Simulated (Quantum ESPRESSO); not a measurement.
```xyz
8
Lattice="6.080 0.000 0.000 0.000 4.299 0.000 0.000 0.000 30.047" Properties=species:S:1:pos:R:3 subject="Sr(110): thickness series by an ASE script" method="plane-wave DFT, PBE, GBRV ultrasoft pseudopotentials (and 1 further level or step)" program="Quantum ESPRESSO 7.5" settings_of_one_run="cutoff 40 Ry, smearing, Marzari-Vanderbilt smearing, smearing width 0.02 Ry, SCF threshold 1.00e-7, metal on, maxstep 100, builder fcc110, a 6.08, (3, 4, 5, 6, 7, 8) layers, vacuum 7.5, k 4, k2 8, gbrv-pbe-1.5 potentials, 4×8×1 k-mesh, assume isolated esm, esm bc bc1" cost="3 runs, 43 min in all on 4 MPI ranks of Intel Xeon Platinum 8488C (Sapphire Rapids), shared host (the runs of this entry)" notes="The slabs are cut from the bulk at the tabulated lattice constant and not relaxed; the surface energy comes from a straight line through the energies of all but the thinnest slab." work_function_of_the_thickest_slab_pbe_gbrv_ultrasoft="2.57 eV" unrelaxed_surface_energy_pbe_gbrv_ultrasoft="0.40 J/m²" work_function_of_the_thickest_slab_pbe_sssp_efficiency="2.57 eV" unrelaxed_surface_energy_pbe_sssp_efficiency="0.40 J/m²"
Sr    3.040    2.150    7.500
Sr    0.000    0.000    9.650
Sr    3.040    2.150   11.799
Sr    0.000    0.000   13.949
Sr    3.040    2.150   16.098
Sr    0.000    0.000   18.248
Sr    3.040    2.150   20.398
Sr    0.000    0.000   22.547
```

[Logs are printed without paths, hosts, clocks, repeated set-up lines and the standing remarks that a program may print on its own settings, such as how far it seeks lower states.]

[Hosts, paths, dates, database ids (printed as entryN), source tags and the programs' standing remarks are cut or masked in the printed files.]

[Maps of the electrostatic potential energy from the unnamed code leave out the sawtooth potential of an applied field or a dipole correction, so their vacuum need not be flat; planar profiles and work functions include it.]
